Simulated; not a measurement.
## As chain started as a strip of triangles: period, moment and channels by functional

How many channels does the As chain started as a strip of triangles carry, and how sure is the answer?

Calculated with an electronic-structure code; DFT PBE, plane waves, PAW; relaxation of a chain's period, in the first sound run; inputs show where later runs differ.

## 1. The structure

The cell holds 2 atoms: 2 As. Its edges and angles: a = 9.000 Å, b = 7.500 Å, c = 2.329 Å, α = 90.0°, β = 90.0°, γ = 90.0°. Vacuum lies along a and b. The structure's axis is c.

## 2. Relaxation of atoms and period, level PBE, cutoff 420 eV

Band widths follow the bond lengths, so the chain is relaxed first. The atoms and the third cell vector are free; the box across stays fixed as vacuum. Moments are seeded so that a magnetic state can form if it lies lower. A Fermi-Dirac smearing is set since the result may be a metal. The pressure printed is a third of the stress's trace over the whole box, vacuum included; only the stress along the axis is relaxed.

input.yaml reads:

```yaml
crystal:
  lattice:
    - [9.0, 0.0, 0.0]
    - [0.0, 7.5, 0.0]
    - [0.0, 0.0, 2.32883]
  atoms:
    - { symbol: As, position: [0.389462222, 0.5, 0.0], spin: 0.3 }
    - { symbol: As, position: [0.610537778, 0.5, 0.5], spin: 0.3 }
magnetization:
  spin_polarized: true
kpoints:
  mp_grid: { grid: [1, 1, 35] }
scf:
  occupations: { method: fermi_dirac, width: 0.05 }
hamiltonian:
  xc: pbe
relax:
  cell: { fix: [a, b, alpha, beta, gamma] }
  max_steps: 60
```

On the command line:

```
dft run input.yaml --threads 4 --pin off --max-ram 8192MiB --backend cpu --events-out ev --progress --plain --runs-dir out
```

Numbers of over 12 decimals in the logs are rounded to 6 here.

The program printed:

```text
Engine: dft, aarch64-unknown-linux-gnu
Pseudopotentials: kind: paw
Pseudopotential: As, paw, valence charge 15, recommended cutoff 420 eV (normal), As.paw
Functional definition: PBE
  parameter kappa = 0.804
  parameter beta = 0.066725
  exchange = pbe_x(kappa = kappa, mu = beta*pi^2/3)
  correlation = pbe_c(beta = beta)
Crystal: 2 atoms, lattice volume = 157.196 Å³
Basis set: ecut = 420 eV, 3033 PW (Γ), exchange–correlation on 128×108×32 points (8 copies of the dense FFT grid, shifted against one another)
Bands: 20, of which v1, the nominal top of the filled ones, is band 15 counted from 1 (14 counted from 0)
Symmetry: 8 space group operations
Space group: Pmma (ITA 51), of the structure as read, at distance tolerance 5.4e-5 Å
Magnetic group: BNS 51.289 (UNI 387), of the structure as read, at distance tolerance 5.4e-5 Å
k-points: 18 of 35
Non-local potential: As, projectors of the file, l = 0: 2, l = 1: 2, l = 2: 3, l = 3: 1
PAW form: soft (Blöchl's): semilocal exchange-correlation on the pseudo side does not see the compensation charge
PAW one-centre angular grid: As, 590 points (default); XC on 64 Gauss nodes
Initial density: superposition of atomic densities (neutral atoms: chi_scale 0, normalization atom)
Starting moments: Σ|m| = 0.6 μB on 2 of 2 sites
Initial wavefunctions: pseudopotential atomic-orbital guess
Functional: x = pbe(κ = 0.804, μ = 0.219515), c = pbe(β = 0.066725)
iter 1 solved again at ethr=1.46e-3 eV; its pass at ethr=3.10e-3 eV (dr2=4.37e-1 eV) is discarded
SCF iter   1: F=—  HF=-9709.522969 eV  |F-HF|=—  |Δ(HF+E_count)|=         —  Δρ=1.36e-2 (↑1.36e-2 ↓1.36e-2)  dr2=4.53e-1  dr2_m=2.26e-1  M=0.018 μB ∫|m|=0.021 μB  β_m=0.30  ethr=1.46e-3  ⟨swp⟩=1.0  Hψ=4578  notcnv=0
preconditioner: auto → Resta (q_TF=auto, 2.070 Å⁻¹)  ε∞=1.8  [insulator: Δε(μ)=0.207 eV  Ē_g=9.793 eV  σ=0.050 eV  W_gap=0.76  n_scr=20 (ndim 8)  ℏωp=8.8 eV  f_vac=0.639  D(μ)=0.42/eV (n_scr^D=0)  ε∞_Penn≈1.8  vacuum switching on, ρ_ref=7.0e-3 e/Å³]
spin=Collinear: Resta preconditioning applied to the charge; magnetization (m = ρ↑ − ρ↓) channel mixes plain (no charge-response kernel on spin).
SCF iter   2: F=—  HF=-9709.443538 eV  |F-HF|=—  |Δ(HF+E_count)|=   7.94e-2  Δρ=9.64e-3 (↑9.64e-3 ↓9.28e-3)  dr2=1.51e-1  dr2_m=1.11e-1  M=0.023 μB ∫|m|=0.024 μB  β_m=0.30  ethr=1.46e-3  ⟨swp⟩=2.4  Hψ=1025  notcnv=0  defer=2
SCF iter   3: F=—  HF=-9709.419772 eV  |F-HF|=—  |Δ(HF+E_count)|=   2.38e-2  Δρ=6.54e-3 (↑6.54e-3 ↓6.13e-3)  dr2=1.88e-2  dr2_m=5.41e-2  M=0.040 μB ∫|m|=0.040 μB  β_m=0.30  ethr=5.04e-4  ⟨swp⟩=3.0  Hψ=1286  notcnv=0  defer=2
SCF iter   4: F=—  HF=-9709.424951 eV  |F-HF|=—  |Δ(HF+E_count)|=   5.18e-3  Δρ=4.53e-3 (↑4.27e-3 ↓4.53e-3)  dr2=1.41e-2  dr2_m=2.70e-2  M=0.026 μB ∫|m|=0.027 μB  β_m=0.30  ethr=6.27e-5  ⟨swp⟩=2.7  Hψ=1500  notcnv=0  defer=4
SCF iter   5: F=—  HF=-9709.423502 eV  |F-HF|=—  |Δ(HF+E_count)|=   1.45e-3  Δρ=3.08e-3 (↑3.04e-3 ↓3.08e-3)  dr2=1.52e-3  dr2_m=1.33e-2  M=0.025 μB ∫|m|=0.026 μB  β_m=0.30  ethr=4.69e-5  ⟨swp⟩=2.7  Hψ=1204  notcnv=0  defer=4
SCF iter   6: F=—  HF=-9709.424357 eV  |F-HF|=—  |Δ(HF+E_count)|=   8.55e-4  Δρ=2.16e-3 (↑2.14e-3 ↓2.16e-3)  dr2=2.89e-4  dr2_m=6.63e-3  M=0.019 μB ∫|m|=0.020 μB  β_m=0.30  ethr=5.05e-6  ⟨swp⟩=2.0  Hψ=1099  notcnv=0  defer=4
SCF iter   7: F=—  HF=-9709.424798 eV  |F-HF|=—  |Δ(HF+E_count)|=   4.42e-4  Δρ=1.52e-3 (↑1.51e-3 ↓1.52e-3)  dr2=1.67e-5  dr2_m=3.30e-3  M=0.016 μB ∫|m|=0.016 μB  β_m=0.30  ethr=9.63e-7  ⟨swp⟩=1.9  Hψ=865  notcnv=0  defer=4
Mixer restart at iter 7: flushing history
spin-set hold released at iteration 7 (site moments contracting): the magnetisation degrees of freedom join the quasi-Newton model from the next iteration; the mixer history was flushed
SCF iter   8: F=—  HF=-9709.425067 eV  |F-HF|=—  |Δ(HF+E_count)|=   2.69e-4  Δρ=1.07e-3 (↑1.07e-3 ↓1.07e-3)  dr2=3.40e-6  dr2_m=1.65e-3  M=0.013 μB ∫|m|=0.013 μB  β_m=0.65  ethr=5.55e-8  ⟨swp⟩=2.4  Hψ=1090  notcnv=0  defer=4
SCF iter   9: F=—  HF=-9709.425385 eV  |F-HF|=—  |Δ(HF+E_count)|=   3.18e-4  Δρ=5.73e-5 (↑4.55e-5 ↓5.73e-5)  dr2=5.37e-6  dr2_m=3.46e-6  M=0.003 μB ∫|m|=0.003 μB  β_m=0.66  ethr=1.13e-8  ⟨swp⟩=2.8  Hψ=1297  notcnv=0  defer=4
SCF iter  10: F=—  HF=-9709.425397 eV  |F-HF|=—  |Δ(HF+E_count)|=   1.23e-5  Δρ=3.22e-5 (↑3.22e-5 ↓2.66e-5)  dr2=1.11e-6  dr2_m=1.18e-6  M=0.002 μB ∫|m|=0.002 μB  β_m=0.71  ethr=1.13e-8  ⟨swp⟩=2.9  Hψ=1367  notcnv=0  defer=4
SCF iter  11: F=—  HF=-9709.425399 eV  |F-HF|=—  |Δ(HF+E_count)|=   1.44e-6  Δρ=1.61e-5 (↑1.45e-5 ↓1.61e-5)  dr2=1.13e-7  dr2_m=3.31e-7  M=0.001 μB ∫|m|=0.001 μB  β_m=0.86  ethr=3.69e-9  ⟨swp⟩=3.0  Hψ=1318  notcnv=0  defer=4
SCF iter  12: F=—  HF=-9709.425399 eV  |F-HF|=—  |Δ(HF+E_count)|=   5.69e-7  Δρ=7.64e-6 (↑6.65e-6 ↓7.64e-6)  dr2=2.80e-8  dr2_m=7.13e-8  M=0.000 μB ∫|m|=0.000 μB  β_m=0.79  ethr=3.33e-10  ⟨swp⟩=4.3  Hψ=2155  notcnv=0
SCF iter  13: F=—  HF=-9709.425399 eV  |F-HF|=—  |Δ(HF+E_count)|=   1.27e-7  Δρ=1.94e-6 (↑1.85e-6 ↓1.94e-6)  dr2=7.72e-10  dr2_m=5.10e-9  M=0.000 μB ∫|m|=0.000 μB  β_m=0.77  ethr=9.32e-11  ⟨swp⟩=4.0  Hψ=2105  notcnv=0
SCF iter  14: F=—  HF=-9709.425399 eV  |F-HF|=—  |Δ(HF+E_count)|=   1.15e-8  Δρ=2.56e-7 (↑2.52e-7 ↓2.56e-7)  dr2=9.94e-12  dr2_m=9.23e-11  M=0.000 μB ∫|m|=0.000 μB  β_m=0.88  ethr=2.57e-12  ⟨swp⟩=3.2  Hψ=1796  notcnv=0
SCF iter  15: F=-9709.425399 eV  HF=-9709.425399 eV  |F-HF|=1.82e-12  |Δ(HF+E_count)|=  2.95e-10  Δρ=2.45e-8 (↑2.45e-8 ↓2.43e-8)  dr2=2.35e-13  dr2_m=8.28e-13  M=0.000 μB ∫|m|=0.000 μB  ethr=1.00e-12  ⟨swp⟩=2.6  Hψ=1412  notcnv=0
WARN: the starting moments were not kept: the SCF closed with an absolute magnetisation of 1.9e-6 μB, where they sum to 0.6 μB in size (2 sites). That is at most 0.1 of that sum. Measured as dr2_m measures the in/out step, that magnetisation stands 4.1e-13 eV from none, at or under the dr2_threshold of 1.0e-7 eV: it is no larger than a step whose dr2_m would equal this threshold. The system may hold no moment; this S [...]
SCF 1 converged in 15 iterations: F = -9709.425399 eV  dr2 = 2.35e-13
  greatest PAW one-centre occupation: 0.999 electrons in one spin orbital (limit 2), on the As atom at site 1 (counted from 0), in its partial waves of l = 2
relax step   1: F+E_penalty+E_count = -9709.42539939 eV  Δ(F+E_penalty+E_count) = +0.000e0 eV  max|allowed force component| = 4.476e0 eV/Å  Δτ_max = 0.0000 Å  P = +7.959 GPa  Ω = 157.196 Å³  fix = [a, b, alpha, beta, gamma]  reactions: a +8.986, b +0.195 GPa  (15 SCF iters, dr2 threshold 1.00e-7 eV, accepted)
Crystal: 2 atoms, lattice volume = 164.885 Å³
[...]
the starting moments were not kept: the SCF closed with an absolute magnetisation of 1.2e-5 μB, where they sum to 0.6 μB in size (2 sites). That is at most 0.1 of that sum. Measured as dr2_m measures the in/out step, that magnetisation stands 1.4e-11 eV from none, at or under the dr2_threshold of 2.0e-7 eV: it is no larger than a step whose dr2_m would equal this threshold.
SCF 3 converged in 8 iterations: F = -9710.561387 eV  dr2 = 2.80e-11
relax step   3: F+E_penalty+E_count = -9710.56138658 eV  Δ(F+E_penalty+E_count) = -1.793e-1 eV  max|allowed force component| = 3.568e-1 eV/Å  Δτ_max = 0.0412 Å  P = +0.992 GPa  Ω = 169.517 Å³  energy of the carried Pulay correction = -5.256e-4 eV  fix = [a, b, alpha, beta, gamma]  reactions: a +0.605, b +0.220 GPa  (8 SCF iters, dr2 threshold 2.00e-7 eV, accepted)
[...]
relax step   4: F+E_penalty+E_count = -9710.59420814 eV  Δ(F+E_penalty+E_count) = -3.282e-2 eV  max|allowed force component| = 9.396e-2 eV/Å  Δτ_max = 0.0127 Å  P = +0.221 GPa  Ω = 172.706 Å³  energy of the carried Pulay correction = -6.553e-4 eV  fix = [a, b, alpha, beta, gamma]  reactions: a -0.364, b +0.220 GPa  (7 SCF iters, dr2 threshold 2.00e-7 eV, accepted)
[...]
relax step   5: F+E_penalty+E_count = -9710.59907385 eV  Δ(F+E_penalty+E_count) = -4.866e-3 eV  max|allowed force component| = 5.508e-2 eV/Å  Δτ_max = 0.0129 Å  P = -0.040 GPa  Ω = 175.108 Å³  energy of the carried Pulay correction = -7.514e-4 eV  fix = [a, b, alpha, beta, gamma]  reactions: a -0.049, b +0.216 GPa  (7 SCF iters, dr2 threshold 2.00e-7 eV, accepted)
[...]
relax step   6: F+E_penalty+E_count = -9710.59987251 eV  Δ(F+E_penalty+E_count) = -7.987e-4 eV  max|allowed force component| = 4.784e-3 eV/Å  Δτ_max = 0.0042 Å  P = +0.019 GPa  Ω = 174.456 Å³  energy of the carried Pulay correction = -7.254e-4 eV  fix = [a, b, alpha, beta, gamma]  reactions: a -0.173, b +0.217 GPa  (6 SCF iters, dr2 threshold 2.00e-7 eV, accepted)
[...]
relax step   7: F+E_penalty+E_count = -9710.60181725 eV  Δ(F+E_penalty+E_count) = -1.945e-3 eV  max|allowed force component| = 4.830e-3 eV/Å  Δτ_max = 0.0000 Å  P = +0.038 GPa  Ω = 174.456 Å³  fix = [a, b, alpha, beta, gamma]  reactions: a -0.168, b +0.223 GPa  stress off target by 5.86e-2 GPa on what of the cell is left free  SCF on the basis re-selected at this cell (its energy is not comparable with the rows above)  (6 SCF iters)
[...]
relax step   8: F+E_penalty+E_count = -9710.60183732 eV  Δ(F+E_penalty+E_count) = -2.006e-5 eV  max|allowed force component| = 1.487e-3 eV/Å  Δτ_max = 0.0005 Å  P = +0.023 GPa  Ω = 174.574 Å³  energy of the carried Pulay correction = -3.952e-6 eV  fix = [a, b, alpha, beta, gamma]  reactions: a -0.155, b +0.223 GPa  (5 SCF iters, dr2 threshold 8.57e-9 eV, accepted)
iter 1 solved again at ethr=1.33e-7 eV; its pass at ethr=3.10e-3 eV (dr2=3.99e-5 eV) is discarded
SCF iter   1: F=—  HF=-9710.601840 eV  |F-HF|=—  |Δ(HF+E_count)|=         —  Δρ=5.40e-7 (↑5.40e-7 ↓5.24e-7)  dr2=4.24e-10  dr2_m=8.29e-12  M=-0.000 μB ∫|m|=0.000 μB  β_m=0.30  ethr=1.33e-7  ⟨swp⟩=3.5  Hψ=5390  notcnv=0
eigensolver tolerance schedule: the retry pair's looser diagonalisation over-reported the residual by 94203.51 of it (diagonalisation noise at an unbounded share of the residual, at the tolerance the schedule requests for it); recorded, not acted on — ethr = c·dr2/N_el stays at c = 1.0e-1
preconditioner: auto → Resta (q_TF=auto, 2.034 Å⁻¹)  ε∞=1.9  [insulator: Δε(μ)=0.220 eV  Ē_g=9.388 eV  σ=0.050 eV  W_gap=0.80  n_scr=20 (ndim 8)  ℏωp=8.9 eV  f_vac=0.642  D(μ)=0.67/eV (n_scr^D=2)  ε∞_Penn≈1.9  vacuum switching on, ρ_ref=6.4e-3 e/Å³]
spin=Collinear: Resta preconditioning applied to the charge; magnetization (m = ρ↑ − ρ↓) channel mixes plain (no charge-response kernel on spin).
SCF iter   2: F=—  HF=-9710.601840 eV  |F-HF|=—  |Δ(HF+E_count)|=   1.71e-8  Δρ=3.52e-7 (↑3.47e-7 ↓3.52e-7)  dr2=1.46e-10  dr2_m=4.68e-12  M=-0.000 μB ∫|m|=0.000 μB  β_m=0.38  ethr=1.41e-12  ⟨swp⟩=4.7  Hψ=1898  notcnv=0
SCF iter   3: F=—  HF=-9710.601840 eV  |F-HF|=—  |Δ(HF+E_count)|=   2.75e-8  Δρ=2.04e-7 (↑2.04e-7 ↓2.01e-7)  dr2=4.10e-11  dr2_m=1.96e-12  M=-0.000 μB ∫|m|=0.000 μB  β_m=0.51  ethr=1.00e-12  ⟨swp⟩=2.6  Hψ=959  notcnv=0
SCF iter   4: F=-9710.601840 eV  HF=-9710.601840 eV  |F-HF|=1.38e-8  |Δ(HF+E_count)|=   7.83e-8  Δρ=5.59e-8 (↑5.59e-8 ↓5.24e-8)  dr2=5.30e-12  dr2_m=2.75e-13  M=-0.000 μB ∫|m|=0.000 μB  ethr=1.00e-12  ⟨swp⟩=8.1  Hψ=3329  notcnv=0
the starting moments were not kept: the SCF closed with an absolute magnetisation of 3.7e-7 μB, where they sum to 0.6 μB in size (2 sites). That is at most 0.1 of that sum. Measured as dr2_m measures the in/out step, that magnetisation stands 1.6e-14 eV from none, at or under the dr2_threshold of 2.0e-11 eV: it is no larger than a step whose dr2_m would equal this threshold.
SCF 9 converged in 4 iterations: F = -9710.601840 eV  dr2 = 5.30e-12
relax step   9: F+E_penalty+E_count = -9710.60184022 eV  Δ(F+E_penalty+E_count) = -2.902e-6 eV  max|allowed force component| = 1.484e-3 eV/Å  Δτ_max = 0.0000 Å  P = +0.023 GPa  Ω = 174.574 Å³  fix = [a, b, alpha, beta, gamma]  reactions: a -0.155, b +0.223 GPa  stress off target by 2.32e-3 GPa on what of the cell is left free  SCF on the basis re-selected at this cell (its energy is not comparable with the rows above)  (4 SCF iters)
basis re-selected at this cell: Δ(F+E_penalty+E_count) = -2.902e-6 eV, ΔP = -0.000 GPa vs the last step (what re-selecting the basis moved, of the pressure what is left beyond the Pulay correction that the steps carried, after the strain that the cell walked since its last selection, with what the two solves' SCF thresholds leave and, on support functions, any second-order correction that the steps lacked; it is no m [...]
SCF converged after 4 iterations
Magnetization: -0.0000 μB (15.0000 up, 15.0000 down)
Absolute magnetization: 0.0000 μB (∫|ρ↑−ρ↓|, with the PAW one-centre terms)
Spin contamination: 0.0000 ħ² per cell (⟨S²⟩ above its minimum at these occupations)
Per-site moments (μB) at R_I (Å): [(-2.609410042252547e-8, 1.066839), (-2.6094100165832607e-8, 1.066839)]
Free energy (F): -9710.601840 eV
Harris-Foulkes:  -9710.601840 eV  (|F-HF|=1.38e-8)
Internal energy: -9710.594912 eV  (E = F + TS)
E sigma→0 (E₀):  -9710.598376 eV
Entropy (-TS):   -0.006928 eV (-3.464 meV/atom)
Fermi energy:    -0.887156 eV
--- Per-component energies (eV) ---
  E_band       = -803.645306
  E_kinetic    = 202.917328
  E_local      = -8624.192112  (includes V_loc(G=0)·N_el)
  E_nonlocal   = -1341.773398
  E_hartree    = 4324.198709
  E_xc         = -156.592742
  E_vxc        = -155.727324  (∫ρ·V_xc dr)
  E_paw        = -3668.694228  (= ΣΔE_a)
  E_vpaw       = 466.732738  (= ΣTr[D̂ρ^β])
  E_aug_tail   = 0.000017  (compensation charges beyond the density's cutoff)
  E_ewald      = -446.458487
  E_smearing   = -0.006928  (= −TS)
  E_closure    = 0.000000  (closes the sum)
  Σ components = -9710.601840   (vs F -9710.601840, Δ=0.00e0)
--- Forces (eV/Å), atoms counted from 1 ---
  atom   1  As    -0.00148426    -0.00000000    -0.00000000
  atom   2  As     0.00148426     0.00000000     0.00000000
  max |Σ_I F_I| component: 0.00e0 eV/Å
--- Stress (GPa, compression-positive) ---
       -0.155102       0.000000      -0.000000
        0.000000       0.222993      -0.000000
       -0.000000      -0.000000       0.002322
  P = ⅓ Tr σ = 0.0234 GPa (0.234 kbar)
--- Relaxed structure (7 steps of the walk, 7 accepted, 2 SCFs on fresh bases) ---
  F+E_penalty+E_count = -9710.60184022 eV   max|allowed force component| = 1.484e-3 eV/Å   (the final SCF, on the basis selected at the relaxed cell)
  cell:  # Å, volume = 174.5737 Å³
    - [9.0, 0, 0]
    - [0, 7.5, 0]
    - [0, 0, 2.586277]
  atoms:
    - { symbol: As, position: [0.374393, 0.5, 0] }
    - { symbol: As, position: [0.625607, 0.5, 0.5] }
```

It took 18 s on 4 threads of Arm Neoverse V1, shared host; peak memory 0.45 GiB; 68 s of CPU time.

Step by step:

| step | energy less that of the first step (eV) | largest force component (eV/Å) | pressure (GPa) | volume (Å³) |
| --- | --- | --- | --- | --- |
| 1 | 0.0000 | 4.4763 | 7.96 | 157.20 |
| 2 | -0.9567 | 1.4375 | 2.83 | 164.88 |
| 3 | -1.1360 | 0.3568 | 0.99 | 169.52 |
| 4 | -1.1688 | 0.0940 | 0.22 | 172.71 |
| 5 | -1.1737 | 0.0551 | -0.04 | 175.11 |
| 6 | -1.1745 | 0.0048 | 0.02 | 174.46 |
| 7* | -1.1764 | 0.0048 | 0.04 | 174.46 |
| 8 | -1.1764 | 0.0015 | 0.02 | 174.57 |
| 9* | -1.1764 | 0.0015 | 0.02 | 174.57 |

Relaxation steps marked * repeat the geometry before them on a plane-wave basis chosen anew for their cell, so energy and pressure can jump there.

Forces are held to the 8 operations that the run works with; a distortion that breaks them can't arise in this run.

```csv
cell as run,before,after,change
c (Å),2.329,2.586,+11.1 %
```

The atoms that moved most (Å, along periodic axes as changes of fractional coordinates times the final cell, across vacuum about the mean position):

```
atom      dx     dy     dz  length
 As1  -0.136  0.000  0.000   0.136
 As2   0.136  0.000  0.000   0.136
```

The relaxed structure:

```
As
1.0
     9.00000    0.00000    0.00000
     0.00000    7.50000    0.00000
     0.00000    0.00000    2.58628
As
2
Direct
  0.37439 0.50000 0.00000
  0.62561 0.50000 0.50000
```

This step gave:

| Property | Result |
| --- | --- |
| energy at zero smearing | -9710.5984 eV |
| cell length along the wire | 2.586 Å |

The cell's length comes to 2.586 Å with no moment.

(Part 1 of 4 ends here.)

[Logs are printed without paths, hosts, clocks, repeated set-up lines and the standing remarks that a program may print on its own settings, such as how far it seeks lower states.]

[Hosts, paths, dates, database ids (printed as entryN), source tags and the programs' standing remarks are cut or masked in the printed files.]
